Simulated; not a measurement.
# 1T-CaBr2 monolayer in a perpendicular field, part 2 of 2

Aim: how the 1T-CaBr2 monolayer screens a field along its normal, and what the field does to its bands. A positive field points along +c.

Plane-wave DFT, PBE-D3(BJ), built-in PAW.

So far, gap on the k-mesh (eV): step 2 (relaxing the slab) 4.95.

### 3. Atoms held, field 0

A sawtooth potential applies the field, turning back in the middle of the vacuum. With the dipole correction the typed value is the field outside the slab. The induced dipole is small, so the SCF threshold is tight.

The cell differs from the one that the last finished run ended in (c 37.024 → 21.162 Å).

input.yaml

```yaml
crystal:
  lattice:
    - [4.2118061302, 0.0, 0.0]
    - [-2.1059030651, 3.6475311046, 0.0]
    - [0.0, 0.0, 21.161836301]
  atoms:
    - { symbol: Br, position: [0.6666666667, 0.3333333333, 0.4252939051] }
    - { symbol: Ca, position: [0.0, 0.0, 0.5] }
    - { symbol: Br, position: [0.3333333333, 0.6666666667, 0.5747060949] }
kpoints:
  mp_grid: { grid: [12, 12, 1] }
  band_path:
    path: [[0, 0, 0], [0.5, 0, 0], [0.33333333, 0.33333333, 0], [0, 0, 0]]
    npoints: 16
hamiltonian:
  xc: pbe
  dispersion: d3bj
scf:
  occupations: { method: fermi_dirac, width: 0.02585 }
  convergence: { dr2_threshold: 1.0e-10 }
efield:
  axis: 3
  dipole_correction: true
  ramp_position: 0.97
  ramp_width: 0.06
  amplitude: 0
output:
  dos: { projected: true, e_range: [-6, 5] }
  write_potential: true
  write_density: true
  volumetric_format: npy
  elf: true
```

The run is started by

```bash
$ dft run input.yaml --threads 2 --pin off --max-ram 3072MiB --backend cpu --events-out ev --progress --plain --runs-dir out
```

Numbers of over 12 decimals in the logs are rounded to 6 here.

Log:

```text
[...]
Crystal: 3 atoms, lattice volume = 325.103 Å³
Basis set: ecut = 420 eV, 6293 PW (Γ)
Bands: 16, of which v1, the nominal top of the filled ones, is band 12 counted from 1 (11 counted from 0)
Symmetry: 6 space group operations
k-points: 19 of 144 (time reversal used)
[...]
SCF iter   1: F=—  HF=-7389.936254 eV  |F-HF|=—  |Δ(HF+E_count)|=         —  Δρ=3.46e-4  dr2=1.63e-3  ethr=1.77e-3  p=0.000 e·Å  D=1.62e-14 V/Å  ΔV_dip=-0.00 eV  dr2_dipole=3.44e-12  V_vac-E_F(+/−)=5.02/5.02 eV  ⟨swp⟩=15.2  Hψ=3060  notcnv=0
efield: sawtooth ramp at fractional position 0.9700 (set: `efield.ramp_position`, or a place that a band, a saddle search or an elastic batch's reference lends), width 0.0600; the density the first Hamiltonian is built on has a dipole p = 0.000 e·Å; the dipole correction subtracts the counter field D = 1.62e-14 V/Å, which shifts the + side's vacuum level by -0.00 eV against the − side's; the planar-averaged density in the ramp window peaks in size at 5.2e-6 e/Å³
[...]
SCF iter   2: F=—  HF=-7389.938822 eV  |F-HF|=—  |Δ(HF+E_count)|=   2.57e-3  Δρ=4.23e-4  dr2=1.82e-3  ethr=6.80e-6  p=-0.000 e·Å  D=-1.13e-6 V/Å  ΔV_dip=0.00 eV  dr2_dipole=2.23e-10  V_vac-E_F(+/−)=5.09/5.09 eV  ⟨swp⟩=2.4  Hψ=752  notcnv=0
[...]
SCF iter  10: F=-7389.938409 eV  HF=-7389.938409 eV  |F-HF|=5.46e-12  |Δ(HF+E_count)|=  2.73e-11  Δρ=2.06e-8  dr2=1.49e-12  ethr=1.00e-12  p=0.000 e·Å  D=5.47e-8 V/Å  ΔV_dip=-0.00 eV  dr2_dipole=3.68e-14  V_vac-E_F(+/−)=5.10/5.10 eV  ⟨swp⟩=2.3  Hψ=635  notcnv=0
SCF 1 converged in 10 iterations: F = -7389.938409 eV  dr2 = 1.49e-12
[...]
NSCF: frozen V_eff on 49 k-points
efield: sawtooth ramp at fractional position 0.9700 (kept from the solve that this one continues, or follows in the run), width 0.0600; the density the first Hamiltonian is built on has a dipole p = 0.000 e·Å; the dipole correction subtracts the counter field D = 5.47e-8 V/Å, which shifts the + side's vacuum level by -0.00 eV against the − side's; the planar-averaged density in the ramp window peaks in size at 6.4e-8 e/Å³
WARN: The output density's exchange-correlation potential varies sharply where the density is thin. Do not read a vacuum level from v_tot or v_xc, or from such a field of the output density. On a cell that repeats whose density bears no net charge and no dipole along the vacuum's axis use v_es (v_loc + v_h of the components); under efield.dipole_correction with no amplitude use v_es + v_field, which holds any externa [...]
SCF converged after 10 iterations
Free energy (F): -7389.938409 eV
[...]
Internal energy: -7389.938409 eV  (E = F + TS)
E sigma→0 (E₀):  -7389.938409 eV
Fermi energy:    -2.264951 eV
Dipole field:    D = -0.000000 V/Å  (p = -0.000000 e·Å, saw-weighted, corrected)
Work function:   Φ+ = 5.1031 eV   Φ− = 5.1031 eV
Levels:          The Fermi level and band energies are counted from a zero that moves with the ramp; work functions are not
[...]
--- Band table (eV; the first three rows and the last of 19) ---
  k-point 0: bands = [... 8 lower, -5.4478, -4.9426, -4.7446, -4.7446, 0.6031, 1.0004, 1.0004, 1.3664]
  k-point 1: bands = [... 8 lower, -5.4474, -4.8916, -4.8765, -4.7827, 0.7755, 0.9633, 1.0750, 1.3800]
  k-point 2: bands = [... 8 lower, -5.4458, -5.2268, -4.8840, -4.8142, 0.7173, 1.2755, 1.3585, 1.4361]
  k-point 18: bands = [... 8 lower, -6.1599, -5.5343, -5.2962, -5.2962, 1.3140, 1.4494, 1.4494, 2.5381]
```

It took 5.2 s on 2 threads of Intel Xeon 6975P-C (Granite Rapids), shared host; peak memory 0.55 GiB.

This step gave:

```yaml
dipole_along_the_normal: -2.65e-7 e·Å
gap_along_the_path: 4.955 eV
smallest_direct_gap_along_the_path: 5.331 eV
ionisation_energy_upper_face: 7.583 eV
electron_affinity_upper_face: 2.628 eV
gap_the_smaller_of_path_and_mesh: 4.955 eV
```

Running mean over a fixed 2.8 Å (it still follows the layers) of the planar mean; the ramp of the sawtooth is left out. Electron's electrostatic potential energy less the Fermi level against z:

```csv
z (Å),electron's electrostatic potential energy less the Fermi level (eV)
2.94,5.10
3.38,5.10
3.82,5.10
4.11,5.10
4.56,5.10
5.00,5.10
5.44,5.10
5.88,5.09
6.17,5.06
6.61,4.92
7.05,4.35
7.49,2.82
7.94,0.892
8.38,-0.607
8.67,-1.47
9.11,-3.15
9.55,-4.81
9.99,-5.32
10.43,-5.05
10.73,-5.05
11.17,-5.32
11.61,-4.81
12.05,-3.15
12.49,-1.47
12.79,-0.607
13.23,0.892
13.67,2.82
14.11,4.35
14.55,4.92
14.99,5.06
15.28,5.09
15.72,5.10
16.17,5.10
16.61,5.10
17.05,5.10
17.34,5.10
17.78,5.10
18.22,5.10
```

The density of states has structure finer than the step of the table below, so its rows give means over 0.25 eV, whole bins alone (the curve runs from -6 to 3.32 eV). Peaks (eV: height): -4.070: 11.0, -3.900: 20.3, -3.190: 31.9, -2.970: 11.5, -2.610: 13.2, -2.550: 17.8, 3.040: 6.19.

Table of density of states by energy, zero at the Fermi level of the run, which the smearing sets inside the gap; means over each step:

```csv
energy (eV),density of states (states/eV a cell)
-4.75,0
-4.50,0.727
-4.25,4.51
-4.00,7.43
-3.75,2.94
-3.50,2.39
-3.25,12.9
-3.00,8.68
-2.75,5.84
-2.50,4.17
-2.25,0
-2.00,0
-1.75,0
-1.50,0
-1.25,0
-1.00,0
-0.75,0
-0.50,0
-0.25,0
0.00,0
0.25,0
0.50,0
0.75,0
1.00,0
1.25,0
1.50,0
1.75,0
2.00,0
2.25,0
2.50,1.02
2.75,2.25
3.00,3.57
```

Projected DOS per atom over height of the atomic layer and energy from the Fermi level. Layers: Br Ca Br from below.

Ten even steps from '0' (0.00 states/eV) to '9' (5.01 states/eV), each cell a mean:
```
000
000
000
000
000
000
000
000
000
000
000
000
000
101
606
909
202
505
000
000
000
000
```
Columns: height of the atomic layer (Å) from 9 to 12.2; rows upwards: energy from the Fermi level (eV) from -5.96 to 3.31.

The electronic bands at the labelled points (eV, zero at the Fermi level of the run, which the smearing sets inside the gap):

```csv
point,band 9,band 10,band 11,band 12,band 13,band 14,band 15,band 16
Γ,-3.18,-2.68,-2.48,-2.48,2.87,3.27,3.27,3.63
halfway,-3.26,-3.18,-2.75,-2.58,2.80,3.80,3.81,3.97
M,-3.12,-3.05,-3.05,-3.02,2.48,4.22,4.35,4.85
halfway,-3.42,-3.20,-3.04,-3.00,2.88,4.04,4.05,4.71
K,-3.89,-3.27,-3.03,-3.03,3.58,3.71,3.71,4.80
halfway,-3.32,-3.26,-2.88,-2.61,3.11,3.32,4.14,4.20
Γ,-3.18,-2.68,-2.48,-2.48,2.87,3.27,3.27,3.63
```

ELF in the ca plane at fractional y = 0.000, with atoms of Ca within 0.2 Å of it. It is the smooth field of the valence electrons, not physical close to the nuclei.

Ten even steps from '0' (0.00) to '9' (0.85), each cell a mean:
```
00000000000000000000017999930000000000000000
00000000000000000001003899510110000000000000
00000000000000000234420132014542100000000000
00000000000000012467874100268875310000000000
00000000000000013678986301588887421000000000
00000000000000024688987301589987521000000000
00000000000000013578885201478886420000000000
00000000000000001356652000136664210000000000
00000000000000000112211476201221000000000000
00000000000000000000005999820000000000000000
00000000000000000000018999940000000000000000
```
Columns run along c (16.0 Å, from fractional 0.08 to 0.84 of the cell), rows up along a (4.2 Å). Atoms in or near the plane, at fractional coordinates: Ca at (0.50, 0.00).

Electrostatic potential energy in the ca plane at fractional y = 0.000, with atoms of Ca within 0.2 Å of it. With pseudopotentials it is smooth inside the atoms' cores, unlike the true potential.

Values in eV, 6 rows by 16 columns, each cell a mean:
```
  3   3   3   3   3   3   2  -2 -21 -20  -2   2   3   3   3   3
  3   3   3   3   3   3   2   0  -6  -6   0   2   3   3   3   3
  3   3   3   3   3   3   1  -1   0   0  -1   2   3   3   3   3
  3   3   3   3   3   3   2  -1  -1  -1  -1   2   3   3   3   3
  3   3   3   3   3   3   2  -1 -11 -10  -1   2   3   3   3   3
  3   3   3   3   3   3   2  -3 -22 -22  -3   2   3   3   3   3
```
Columns run along c (16.0 Å, from fractional 0.08 to 0.84 of the cell; values clipped at the 3rd and 97th percentile), rows up along a (4.2 Å). Atoms in or near the plane, at fractional coordinates: Ca at (0.50, 0.00).

Valence density in the ca plane at fractional y = 0.000, with atoms of Ca within 0.2 Å of it. It is the smooth field of the valence electrons, not physical close to the nuclei.

Ten steps, logarithmic in the rise over the least value, from '0' (0.0 e/Å³) to '9' (6.5 e/Å³), each cell a mean:
```
00000000000000000000025899731000000000000000
00000000000000000000113677421100000000000000
00000000000000000011112233221110000000000000
00000000000000000012222111222221000000000000
00000000000000000123332111223321000000000000
00000000000000000123332111233321000000000000
00000000000000000122322111223321000000000000
00000000000000000012222222222211000000000000
00000000000000000001112455321100000000000000
00000000000000000000024788631000000000000000
00000000000000000000026999741000000000000000
```
Columns run along c (16.0 Å, from fractional 0.08 to 0.84 of the cell), rows up along a (4.2 Å). Atoms in or near the plane, at fractional coordinates: Ca at (0.50, 0.00).

The gap is 4.95 eV, with the valence edge 7.58 eV and the conduction edge 2.63 eV under the upper vacuum level.

### 4. Single point, field 0.1 V/Å

input.yaml, as its differences from that of step 3:

```diff
@@ -25,5 +25,4 @@
   ramp_width: 0.06
-  amplitude: 0
+  amplitude: 0.1
 output:
-  dos: { projected: true, e_range: [-6, 5] }
   write_potential: true
@@ -31,2 +30 @@
   volumetric_format: npy
-  elf: true
```

Log:

```text
[...]
Crystal: 3 atoms, lattice volume = 325.103 Å³
Basis set: ecut = 420 eV, 6293 PW (Γ)
Bands: 16, of which v1, the nominal top of the filled ones, is band 12 counted from 1 (11 counted from 0)
Symmetry: 6 space group operations
k-points: 19 of 144 (time reversal used)
[...]
--- Band table (eV; the first three rows and the last of 19) ---
  k-point 0: bands = [... 8 lower, -5.4500, -4.9421, -4.7432, -4.7432, 0.5979, 1.0001, 1.0001, 1.3589]
  k-point 1: bands = [... 8 lower, -5.4497, -4.8928, -4.8734, -4.7813, 0.7705, 0.9617, 1.0747, 1.3725]
  k-point 2: bands = [... 8 lower, -5.4484, -5.2249, -4.8821, -4.8137, 0.7165, 1.2751, 1.3507, 1.4260]
  k-point 18: bands = [... 8 lower, -6.1366, -5.5328, -5.3234, -5.2682, 1.3135, 1.4482, 1.4499, 2.5322]
[key lines of the parts left out:]
SCF converged after 10 iterations
Free energy (F): -7389.940226 eV
Fermi energy:    -2.264631 eV
Dipole field:    D = 0.020232 V/Å  (p = 0.036350 e·Å, saw-weighted, corrected)
```

Wall time 5.3 s (2 threads); peak memory 0.53 GiB; 10 s of CPU time.

The dipole is 0.0363 e·Å, and the gap 4.953 eV.

### 5. Single point, field -0.1 V/Å

input.yaml, as its differences from that of step 4:

```diff
@@ -25,3 +25,3 @@
   ramp_width: 0.06
-  amplitude: 0.1
+  amplitude: -0.1
 output:
```

Log:

```text
[...]
Crystal: 3 atoms, lattice volume = 325.103 Å³
Basis set: ecut = 420 eV, 6293 PW (Γ)
Bands: 16, of which v1, the nominal top of the filled ones, is band 12 counted from 1 (11 counted from 0)
Symmetry: 6 space group operations
k-points: 19 of 144 (time reversal used)
[...]
--- Band table (eV; the first three rows and the last of 19) ---
  k-point 0: bands = [... 8 lower, -5.4500, -4.9421, -4.7432, -4.7432, 0.5979, 1.0001, 1.0001, 1.3589]
  k-point 1: bands = [... 8 lower, -5.4497, -4.8928, -4.8734, -4.7813, 0.7705, 0.9617, 1.0747, 1.3725]
  k-point 2: bands = [... 8 lower, -5.4484, -5.2249, -4.8821, -4.8137, 0.7165, 1.2751, 1.3507, 1.4260]
  k-point 18: bands = [... 8 lower, -6.1366, -5.5328, -5.3234, -5.2682, 1.3135, 1.4482, 1.4499, 2.5322]
[key lines of the parts left out:]
SCF converged after 10 iterations
Free energy (F): -7389.940226 eV
Fermi energy:    -2.264631 eV
Dipole field:    D = -0.020232 V/Å  (p = -0.036350 e·Å, saw-weighted, corrected)
```

It took 5.3 s on 2 threads; peak memory 0.53 GiB.

The dipole is -0.0363 e·Å, and the gap 4.953 eV.

### 6. Response, atoms held

This step: plane-wave DFT, PBE-D3(BJ), built-in PAW; response to a field along the normal, atoms held.

The dipoles give the slope, and the difference of two potentials shows where the field is screened.

This step gave:

- equivalent conductor thickness p/(ε₀AE): 4.282 Å
- distance between the outer atoms: 3.162 Å

Table of dipole of the cell by applied field:

```csv
applied field (V/Å),dipole of the cell (e·Å)
-0.1000,-0.0363
0.0000,-2.7e-7
0.1000,0.0363
```

Local field over the applied field, running mean. From the potentials at -0.1 and 0.1 V/Å; running mean over 2.5 Å. Local field over applied field against z:

```csv
z (Å),local field over applied field
4.5,0.999
5.0,0.998
5.5,0.993
6.0,0.979
6.5,0.938
7.0,0.849
7.5,0.709
8.0,0.550
8.5,0.400
9.0,0.294
9.5,0.251
10.0,0.252
10.5,0.255
11.0,0.254
11.5,0.249
12.0,0.273
12.5,0.359
13.0,0.499
13.5,0.658
14.0,0.808
14.5,0.916
15.0,0.970
15.5,0.990
16.0,0.997
16.5,0.999
17.0,1.000
```

Electrons, planar mean, per unit field. Induced electron density against z:

z (Å), induced electron density (e/Å³ per V/Å) and a bar from the least value:
```
     4.11    0.00000 ###############
     4.41    0.00000 ###############
     4.85    0.00000 ###############
     5.14    0.00001 ###############
     5.58    0.00003 ###############
     5.88    0.00007 ###############
     6.17    0.00013 ################
     6.61    0.00037 #################
     6.91    0.00069 ##################
     7.20    0.00123 #####################
     7.64    0.00252 ##########################
     7.94    0.00332 ##############################
     8.38    0.00263 ###########################
     8.67    0.00135 #####################
     8.96    0.00059 ##################
     9.41   -0.00019 ##############
     9.70   -0.00110 ##########
     9.99   -0.00136 #########
    10.43   -0.00038 #############
    10.73    0.00038 #################
    11.17    0.00136 #####################
    11.46    0.00110 ####################
    11.76    0.00019 ################
    12.20   -0.00059 ############
    12.49   -0.00135 #########
    12.79   -0.00263 ###
    13.23   -0.00332 
    13.52   -0.00252 ####
    13.96   -0.00123 #########
    14.25   -0.00069 ############
    14.55   -0.00037 #############
    14.99   -0.00013 ##############
    15.28   -0.00007 ###############
    15.58   -0.00003 ###############
    16.02   -0.00001 ###############
    16.31    0.00000 ###############
    16.75    0.00000 ###############
    17.05    0.00000 ###############
```

The smaller of the gaps on the path and on the k-mesh, counted as 0 under 0.03 eV; in a wide-gap layer a fall can come from a state in the tilted vacuum. The gap stays at 4.95 eV for applied field from -0.1 to 0.1 V/Å.

By hand: between -0.1 and 0.1 V/Å the dipole changes by 0.07270 e·Å, a slope of 0.3635 e·Å²/V. A perfect conductor of thickness t has p = ε₀AEt, so t = 180.95 × 0.3635 / 15.363 = 4.28 Å (e/ε₀ = 180.95 V·Å, A in Å²).

The induced dipole is that of a conductor 4.28 Å thick.

### 7. Summary of results

* gap without field: 4.95 eV
* ionisation energy, upper face: 7.58 eV
* electron affinity, upper face: 2.63 eV
* equivalent conductor thickness, atoms held: 4.28 Å

What this shows: The induced dipole equals that of a perfect conductor 4.28 Å thick, while the outer atoms lie 3.16 Å apart; an out-of-plane ε follows only once a thickness t is chosen, by 1 − 1/ε = 4.28 Å / t. The gap stays within 0.01 eV of 4.95 eV over the fields run, up to 0.1 V/Å in size. Semilocal functionals give gaps that are too small, and excitons are not included. Spin-orbit coupling is left out.

[Logs are printed without paths, hosts, clocks, repeated set-up lines and the standing remarks that a program may print on its own settings, such as how far it seeks lower states.]

[Hosts, paths, dates, database ids (printed as entryN), source tags and the programs' standing remarks are cut or masked in the printed files.]

[Maps of the electrostatic potential energy from the program leave out the sawtooth potential of an applied field or a dipole correction, so their vacuum need not be flat; planar profiles and work functions include it.]
